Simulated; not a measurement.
**Mo2CO2 monolayer: phonon inputs changed**

Aim: a phonon run on Mo2CO2 monolayer at the usual settings, then tests of other inputs against it.

Method: DFT LDA, scalar-relativistic, plane waves, PAW.

## Step 1: The starting structure

The cell holds 5 atoms: 1 C, 2 Mo and 2 O. Cell: a = 3.047 Å, b = 3.047 Å, c = 32.600 Å, α = 90.0°, β = 90.0°, γ = 120.0°. Vacuum lies along c.

## Step 2: Zone-centre response

The cell comes from relaxations at this level that are not shown. The zone centre comes first: it holds the modes that light can see, as far as symmetry allows. No field response is asked, since the mesh shows no gap.

Input file input.yaml:

```yaml
crystal:
  lattice:
    - [3.0473603928, 0.0, 0.0]
    - [-1.5236801964, 2.6390915146, 0.0]
    - [0.0, 0.0, 32.6]
  atoms:
    - { symbol: C, position: [0.0, 0.0, 0.3067484663] }
    - { symbol: Mo, position: [0.3333333333, 0.6666666667, 0.3407459856] }
    - { symbol: Mo, position: [0.6666666667, 0.3333333333, 0.2727509469] }
    - { symbol: O, position: [0.6666666667, 0.3333333333, 0.3742147815] }
    - { symbol: O, position: [0.3333333333, 0.6666666667, 0.239282151] }
  periodic: [true, true, false]
kpoints:
  mp_grid: { grid: [18, 18, 1] }
hamiltonian:
  xc: lda
scf:
  occupations: { method: methfessel_paxton, width: 0.15 }
output:
  eigenvalues: true
phonons:
  method: dfpt
```

Launch:

```console
dft run input.yaml --threads 8 --pin off --max-ram 14336MiB --backend cpu --events-out ev --progress --plain --runs-dir out
```

Numbers of over 12 decimals in the logs are rounded to 6 here.

The program printed:

```text
Warning: crystal.symmetry: narrowed to the stabiliser of the run's FFT grids — unitary ops 12 → 6. A phonons.method: dfpt run fills in the rows of the dynamical matrix that it does not solve by its symmetry operations, which is exact only for operations that map its FFT grids onto themselves: filled in by any other, the frequencies could depend on the order in which like atoms are typed, or, by more than the grids' own error, on where the crystal sits among the grids' points. Excluded: 6 operations. The run can therefore solve more perturbations, solve them on more k-points, or both, and cost more. [rest of the remark cut]
Engine: dft, aarch64-unknown-linux-gnu
Pseudopotentials: kind: paw
Pseudopotential: C, paw, valence charge 4, recommended cutoff 420 eV (normal), C.paw
Pseudopotential: Mo, paw, valence charge 14, recommended cutoff 420 eV (normal), Mo.paw
Pseudopotential: O, paw, valence charge 6, recommended cutoff 420 eV (normal), O.paw
Functional definition: SPW92
  exchange = slater_x
  correlation = pw_c
Crystal: 5 atoms, lattice volume = 262.178 Å³
Basis set: ecut = 420 eV, 5089 PW (Γ), exchange–correlation on 48×48×450 points (8 copies of the dense FFT grid, shifted against one another)
Bands: 27, of which v1, the nominal top of the filled ones, is band 22 counted from 1 (21 counted from 0)
Symmetry: 12 space group operations
k-points: 91 of 324 (irreducible under 2 space group operations, time reversal used)
Non-local potential: C, projectors of the file, l = 0: 2, l = 1: 2, l = 2: 1
Non-local potential: Mo, projectors of the file, l = 0: 3, l = 1: 2, l = 2: 2, l = 3: 1
Non-local potential: O, projectors of the file, l = 0: 2, l = 1: 2, l = 2: 1
PAW form: soft (Blöchl's): semilocal exchange-correlation on the pseudo side does not see the compensation charge
PAW frozen core: C, regenerated for the run's functional, and the local potential with it (the file was generated under x = pbe(κ = 0.804, μ = 0.219515), c = pbe(β = 0.066725))
PAW frozen core: Mo, regenerated for the run's functional, and the local potential with it (the file was generated under x = pbe(κ = 0.804, μ = 0.219515), c = pbe(β = 0.066725))
PAW frozen core: O, regenerated for the run's functional, and the local potential with it (the file was generated under x = pbe(κ = 0.804, μ = 0.219515), c = pbe(β = 0.066725))
PAW one-centre angular grid: C, 110 points (default); XC on 64 Gauss nodes
PAW one-centre angular grid: Mo, 590 points (default); XC on 64 Gauss nodes
PAW one-centre angular grid: O, 110 points (default); XC on 64 Gauss nodes
Initial density: superposition of atomic densities (neutral atoms: chi_scale 0, normalization atom), corrected by the library's trained network
Initial wavefunctions: pseudopotential atomic-orbital guess
Functional: x = slater, c = lda
SCF iter   1: F=—  HF=-11038.930271 eV  |F-HF|=—  |Δ(HF+E_count)|=         —  Δρ=5.48e-3  dr2=4.80e-2  ethr=1.77e-3  ⟨swp⟩=13.3  Hψ=19901  notcnv=0
preconditioner: auto → LDOS  [metal: Δε(μ)=0.046 eV  Ē_g=8.744 eV  σ=0.150 eV  W_gap=0.26  n_scr=20 (ndim 8)  ℏωp=12.1 eV  f_vac=0.782  D(μ)=1.35/eV (n_scr^D=10)  β→1.0]
SCF iter   2: F=—  HF=-11038.926187 eV  |F-HF|=—  |Δ(HF+E_count)|=   4.08e-3  S|Δr|=    0.00e0  Δρ=2.96e-3  dr2=2.06e-2  ethr=1.09e-4  ⟨swp⟩=3.3  Hψ=7428  notcnv=0
SCF iter   3: F=—  HF=-11038.919596 eV  |F-HF|=—  |Δ(HF+E_count)|=   6.59e-3  S|Δr|=    0.00e0  Δρ=5.68e-4  dr2=1.24e-3  ethr=4.68e-5  ⟨swp⟩=3.6  Hψ=5929  notcnv=0
SCF iter   4: F=—  HF=-11038.919456 eV  |F-HF|=—  |Δ(HF+E_count)|=   1.40e-4  S|Δr|=    0.00e0  Δρ=1.44e-4  dr2=1.04e-4  ethr=2.83e-6  ⟨swp⟩=3.2  Hψ=4831  notcnv=0
SCF iter   5: F=—  HF=-11038.919449 eV  |F-HF|=—  |Δ(HF+E_count)|=   7.08e-6  S|Δr|=    0.00e0  Δρ=4.58e-5  dr2=4.41e-6  ethr=2.35e-7  ⟨swp⟩=3.0  Hψ=4993  notcnv=0
SCF iter   6: F=—  HF=-11038.919441 eV  |F-HF|=—  |Δ(HF+E_count)|=   8.25e-6  S|Δr|=    0.00e0  Δρ=1.33e-5  dr2=3.83e-7  ethr=1.00e-8  ⟨swp⟩=3.9  Hψ=6227  notcnv=0
SCF iter   7: F=—  HF=-11038.919441 eV  |F-HF|=—  |Δ(HF+E_count)|=   3.09e-7  S|Δr|=    0.00e0  Δρ=3.32e-6  dr2=3.65e-8  ethr=8.70e-10  ⟨swp⟩=3.6  Hψ=5544  notcnv=0
SCF iter   8: F=—  HF=-11038.919441 eV  |F-HF|=—  |Δ(HF+E_count)|=   1.01e-7  S|Δr|=    0.00e0  Δρ=1.07e-6  dr2=1.86e-9  ethr=8.29e-11  ⟨swp⟩=3.6  Hψ=5279  notcnv=0
SCF iter   9: F=—  HF=-11038.919441 eV  |F-HF|=—  |Δ(HF+E_count)|=   3.46e-8  S|Δr|=    0.00e0  Δρ=1.42e-7  dr2=3.91e-11  ethr=4.22e-12  ⟨swp⟩=3.7  Hψ=5999  notcnv=0
SCF iter  10: F=-11038.919441 eV  HF=-11038.919441 eV  |F-HF|=1.46e-10  |Δ(HF+E_count)|=  6.69e-10  S|Δr|=    0.00e0  Δρ=3.08e-8  dr2=2.27e-12  ethr=1.00e-12  ⟨swp⟩=16.3  Hψ=22777  notcnv=0
SCF 1 converged in 10 iterations: F = -11038.919441 eV  dr2 = 2.27e-12
  greatest PAW one-centre occupation: 0.999 electrons in one spin orbital (limit 2), on the Mo atom at site 2 (counted from 0), in its partial waves of l = 0
DFPT response loops at Γ: preconditioner auto → none (partly filled bands, converged f_vac=0.779); β = 0.50; Broyden in place of MSR1
SCF converged after 10 iterations
Stability not checked: this state was not tested for a lower state beside it, because cold or Methfessel-Paxton smearing, or corrected tetrahedra, fill the levels in a way that the test cannot read (fill_not_monotonic; see scf.lower_state_search)
Free energy (F): -11038.919441 eV
Harris-Foulkes:  -11038.919441 eV  (|F-HF|=1.46e-10)
Internal energy: -11038.924136 eV  (E = F + TS)
E sigma→0 (E₀):  -11038.920615 eV
Entropy (-TS):   0.004695 eV (0.939 meV/atom)
Fermi energy:    -6.484653 eV
Step filling:    the computed levels leave a gap of 0.0550 eV = 0.4 smearing widths at the electron count; against every level under it full and every level over it empty, smearing changes F+E_penalty+E_count by +1.789 meV and its σ→0 estimate by +0.616 meV
--- Per-component energies (eV) ---
  E_band       = -1174.119355
  E_kinetic    = 1324.542925
  E_local      = -141763.605999  (includes V_loc(G=0)·N_el)
  E_nonlocal   = 420.571053
  E_hartree    = 69961.245734
  E_xc         = -559.032604
  E_vxc        = -705.035323  (∫ρ·V_xc dr)
  E_paw        = -6562.743837  (= ΣΔE_a)
  E_vpaw       = -373.088367  (= ΣTr[D̂ρ^β])
  E_aug_tail   = 0.005035  (compensation charges beyond the density's cutoff)
  E_ewald      = 66138.891249
  E_core_change = 1.202308  (= ΣΔE_core)
  E_smearing   = 0.004695  (= −TS)
  E_closure    = 0.000000  (closes the sum)
  Σ components = -11038.919441   (vs F -11038.919441, Δ=0.00e0)
--- Band table (eV; the first three rows and the last of 91) ---
  k-point 0: bands = [... 18 lower, -8.9139, -8.9139, -8.8561, -8.8561, -7.0747, -6.2044, -6.2044, -4.5119, ... 1 higher]
  k-point 1: bands = [... 18 lower, -9.4134, -8.9733, -8.4655, -8.3541, -7.0868, -6.1644, -6.1130, -4.4721, ... 1 higher]
  k-point 2: bands = [... 18 lower, -9.8759, -8.8934, -8.3449, -7.8936, -6.9545, -6.0153, -5.9379, -4.5042, ... 1 higher]
  k-point 90: bands = [... 18 lower, -10.6309, -10.1208, -7.7786, -6.9503, -6.0445, -5.1418, -4.7786, -4.4621, ... 1 higher]
--- Phonons (Γ-DFPT): 10 representative perturbations + reference, on 91 of 324 k-points (Σ response iterations 52) ---
  ASR residual: 9.146e-5 → 0.000e0 eV/Å²; symmetrization residual: 8.281e-6 eV/Å²
  The last average, over the group as it would stand without the narrowing to the FFT grids, took up to 2.503e-6 eV/Å² of the zone centre's force constants
  ASR residual per site (eV/Å²): 1.35e-6 9.15e-5 9.07e-5 3.74e-5 3.24e-5
  Γ frequencies (cm⁻¹): 0.00 0.00 0.00 175.83 175.83 275.98 336.32 336.32 380.19 380.19 542.06 557.36 657.78 772.64 772.64
  non-analytic LO–TO correction: not included (Born effective charges unavailable; polar crystals: no LO–TO splitting at Γ)
```

It took 2.2 min on 8 threads of Arm Neoverse V2, shared host; peak memory 2.3 GiB; 17 min of CPU time.

The column dr2 measures how far the density is from self-consistency, as an energy; F and HF (Harris–Foulkes) agree once it is small.

This run has no spin polarisation, although Mo can carry a moment.

This step gave:

```
gap on the k-mesh                                       : 0 eV
sum-rule residual before enforcement                    : 9.15e-5 eV/Å²
point group                                             : -3m
area per atom                                           : 1.608 Å²
highest optical mode at the zone centre (no LO-TO term) : 772.6 cm⁻¹
lowest optical zone-centre mode                         : 175.8 cm⁻¹
```

Patterns of degenerate modes are one choice out of their space. Modes at Γ, with each element's share of the kinetic energy:

| mode | frequency (cm⁻¹) | symmetry | C % | Mo % | O % |
| --- | --- | --- | --- | --- | --- |
| 1 | 0.0 | acoustic | 5 | 81 | 14 |
| 2 | 0.0 | acoustic | 5 | 81 | 14 |
| 3 | 0.0 | acoustic | 5 | 81 | 14 |
| 4 | 175.8 | Eg | 0 | 95 | 5 |
| 5 | 175.8 | Eg | 0 | 95 | 5 |
| 6 | 276.0 | A1g | 0 | 86 | 14 |
| 7 | 336.3 | Eu | 0 | 15 | 85 |
| 8 | 336.3 | Eu | 0 | 15 | 85 |
| 9 | 380.2 | Eg | 0 | 5 | 95 |
| 10 | 380.2 | Eg | 0 | 5 | 95 |
| 11 | 542.1 | A2u | 5 | 17 | 78 |
| 12 | 557.4 | A1g | 0 | 14 | 86 |
| 13 | 657.8 | A2u | 90 | 1 | 9 |
| 14 | 772.6 | Eu | 95 | 4 | 1 |
| 15 | 772.6 | Eu | 95 | 4 | 1 |

Displacements in mode 5 (175.8 cm⁻¹), the largest set to 1:
```
C1   0.00  0.00  0.00
Mo2  1.00  0.03  0.00
Mo3 -1.00 -0.03  0.00
O4   0.57  0.01  0.00
O5  -0.57 -0.01  0.00
```

Displacements in mode 12 (557.4 cm⁻¹), the largest set to 1:
```
C1   0.00  0.00  0.00
Mo2  0.00  0.00  0.16
Mo3  0.00  0.00 -0.16
O4   0.00  0.00 -1.00
O5   0.00  0.00  1.00
```

Before it was imposed, the acoustic sum rule was missed by 9.1e-5 eV/Å². Small misses are needed for a sound result but don't prove that mesh and cutoff are converged. The lowest optical mode is real, 176 cm⁻¹.

## Step 3: Phonons on a q mesh

Stability and thermal properties need the whole zone. Linear response on a 4×4×1 q mesh gives force constants as far as a supercell of that size would.

input.yaml: that of step 2 with these lines changed.

```diff
@@ -13,3 +13,3 @@
 kpoints:
-  mp_grid: { grid: [18, 18, 1] }
+  mp_grid: { grid: [20, 20, 1] }
 hamiltonian:
@@ -22 +22,10 @@
   method: dfpt
+  qmesh: [4, 4, 1]
+  temperatures: { t_max: 1000, t_step: 50 }
+  qpath:
+    path:
+      - [0.0, 0.0, 0.0]
+      - [0.5, 0.0, 0.0]
+      - [0.33333333, 0.33333333, 0.0]
+      - [0.0, 0.0, 0.0]
+    npoints: 10
```

The program printed:

```text
[...]
Crystal: 5 atoms, lattice volume = 262.178 Å³
Basis set: ecut = 420 eV, 5089 PW (Γ), exchange–correlation on 48×48×450 points (8 copies of the dense FFT grid, shifted against one another)
Bands: 27, of which v1, the nominal top of the filled ones, is band 22 counted from 1 (21 counted from 0)
Symmetry: 12 space group operations
k-points: 44 of 400 (irreducible under 6 space group operations, time reversal used)
[...]
SCF iter   1: F=—  HF=-11038.927509 eV  |F-HF|=—  |Δ(HF+E_count)|=         —  Δρ=5.48e-3  dr2=4.83e-2  ethr=1.77e-3  ⟨swp⟩=13.3  Hψ=9619  notcnv=0
[...]
SCF iter   9: F=-11038.916841 eV  HF=-11038.916841 eV  |F-HF|=8.73e-11  |Δ(HF+E_count)|=   1.03e-9  S|Δr|=    0.00e0  Δρ=4.40e-8  dr2=2.82e-12  ethr=1.00e-12  ⟨swp⟩=16.2  Hψ=10822  notcnv=0
SCF 1 converged in 9 iterations: F = -11038.916841 eV  dr2 = 2.82e-12
[...]
phonons: the bands overlap, so this run is a metal and interpolates without the dipole-dipole term. If the crystal is really an insulator or semiconductor, its LO-TO splitting is missing
NSCF: frozen V_eff on 44 k-points
[...]
DFPT response loops at q = (0, 0, 0) (fractional): preconditioner auto → none (partly filled bands, converged f_vac=0.779); β = 0.50; Broyden in place of MSR1
[...]
SCF converged after 9 iterations
[...]
Free energy (F): -11038.916841 eV
[...]
Internal energy: -11038.915890 eV  (E = F + TS)
E sigma→0 (E₀):  -11038.916603 eV
Entropy (-TS):   -0.000951 eV (-0.190 meV/atom)
Fermi energy:    -6.491605 eV
[...]
--- Band table (eV; the first three rows and the last of 44) ---
  k-point 0: bands = [... 18 lower, -8.9131, -8.9131, -8.8553, -8.8553, -7.0742, -6.2035, -6.2035, -4.5113, ... 1 higher]
  k-point 1: bands = [... 18 lower, -9.3618, -8.9844, -8.4935, -8.4043, -7.0874, -6.1714, -6.1276, -4.4790, ... 1 higher]
  k-point 2: bands = [... 18 lower, -9.7906, -8.8961, -8.3485, -7.9761, -6.9997, -6.0554, -5.9724, -4.4924, ... 1 higher]
  k-point 43: bands = [... 18 lower, -10.8300, -10.5084, -7.2591, -6.8952, -6.8858, -4.9392, -4.8461, -4.2754, ... 1 higher]
--- Phonons (Γ-DFPT): 10 representative perturbations + reference (Σ response iterations 49) ---
  ASR residual: 6.514e-5 → 0.000e0 eV/Å²; symmetrization residual: 1.073e-5 eV/Å²
[...]
ASR residual per site (eV/Å²): 3.53e-5 4.23e-5 4.21e-5 6.33e-5 6.51e-5
[...]
--- Phonons (arbitrary-q DFPT): 4 irreducible q on the 4×4×1 mesh ---
  q = [0.0000, 0.0000, 0.0000] (star 1, of the zone-centre solve; hermiticity 7.44e-7, symmetrization 2.13e-13, taken by the last average 8.50e-8): -0.00 0.00 0.00 153.14 153.14 274.46 335.32 335.32 359.94 359.94 541.54 553.21 655.31 772.47 772.47
  q = [0.0000, 0.2500, 0.0000] (star 6, 15 solved perturbations on 210 of 400 k-point pairs; hermiticity 5.83e-7, symmetrization 2.11e-11, taken by the last average 3.08e-7): -58.04 -12.56 87.68 136.11 146.33 237.70 343.10 346.30 373.48 403.68 513.49 524.57 661.26 771.22 773.30
[...]
q = [0.2500, 0.2500, 0.0000] (star 6, 10 solved perturbations in 3050 linear systems a pass and spin channel, the states on 400 of 400 k-point pairs; hermiticity 5.01e-7, symmetrization 3.93e-11, taken by the last average 2.45e-7): -157.44 -91.72 87.46 141.38 174.28 264.48 335.25 380.36 395.18 397.55 495.22 499.13 647.65 765.74 780.03
  sum rule: each row above includes the acoustic sum rule's correction from the zone centre's row sums; it moved no ω² by more than (1.05 cm⁻¹)²
  mesh force constants: q→R imaginary residual 5.34e-18; ASR residual 6.514e-5 → 0.000e0 eV/Å²; symmetrization residual 2.132e-14 eV/Å²
  interpolated dispersion: 31 rows × 15 modes
  density of states and harmonic sums: on the 24×24×1 q-mesh, interpolated from the force constants of a 4×4×1 supercell (no non-analytic term)
  largest difference from the sums on the solved wave vectors: F 1.05e-1 eV, S 1.40e-4 and C_V 3.55e-5 eV/K
  zero-point energy: 0.331886 eV/cell   skipped modes (ω ≤ 0): 101, of them read as no rigid motion or as one in doubt: 98 (1.646e0 modes/cell left out, lowest -157.44 cm⁻¹)   left out of the sums: 1.10e-1 of the cell's modes: C_V's classical limit lies that fraction below 3 k_B per atom; for a crystal, a wire or a layer, F and S can be off by more, and a phonons.interpolated_qmesh denser along its periods is the remedy for the sampling
```

Elapsed: 19 min, on 8 threads; peak memory 5.4 GiB; 2.4 h of CPU time.

This step gave:

| Property | Result |
| --- | --- |
| sum-rule residual before enforcement | 6.51e-5 eV/Å² |
| lowest frequency on the path | -158.3 cm⁻¹ |
| highest frequency on the path or at a solved wavevector | 780.1 cm⁻¹ |
| highest optical mode at the zone centre (no LO-TO term) | 772.5 cm⁻¹ |
| lowest optical zone-centre mode | 153.1 cm⁻¹ |
| lowest mode on the q mesh (acoustic modes at Γ apart) | -157.4 cm⁻¹ |

Frequencies (cm⁻¹) solved at each irreducible wavevector; negative means imaginary. Frequencies by wavevector, by row:

| q in reciprocal lattice units | star | mode 1 | mode 2 | mode 3 | mode 4 | mode 13 | mode 14 | mode 15 |
| --- | --- | --- | --- | --- | --- | --- | --- | --- |
| 0 0 0 | 1 | 0 | 0 | 0 | 153.1 | 655.3 | 772.5 | 772.5 |
| 0 0.25 0 | 6 | -58 | -12.6 | 87.7 | 136.1 | 661.3 | 771.2 | 773.3 |
| 0 -0.5 0 | 3 | -122 | -106.4 | 94.6 | 140 | 661.5 | 761.5 | 769.4 |
| 0.25 0.25 0 | 6 | -157.4 | -91.7 | 87.5 | 141.4 | 647.6 | 765.7 | 780 |

Symmetry leaves 4 wavevectors to solve. The lowest mode among them, the acoustic zeros apart, lies at q = (0.25, 0.25, 0) and is imaginary, 157.4i cm⁻¹, so the energy falls along it.

[end of part 1 of 2]

[Logs are printed without paths, hosts, clocks, repeated set-up lines and the standing remarks that a program may print on its own settings, such as how far it seeks lower states.]

[Hosts, paths, dates, database ids (printed as entryN), source tags and the programs' standing remarks are cut or masked in the printed files.]
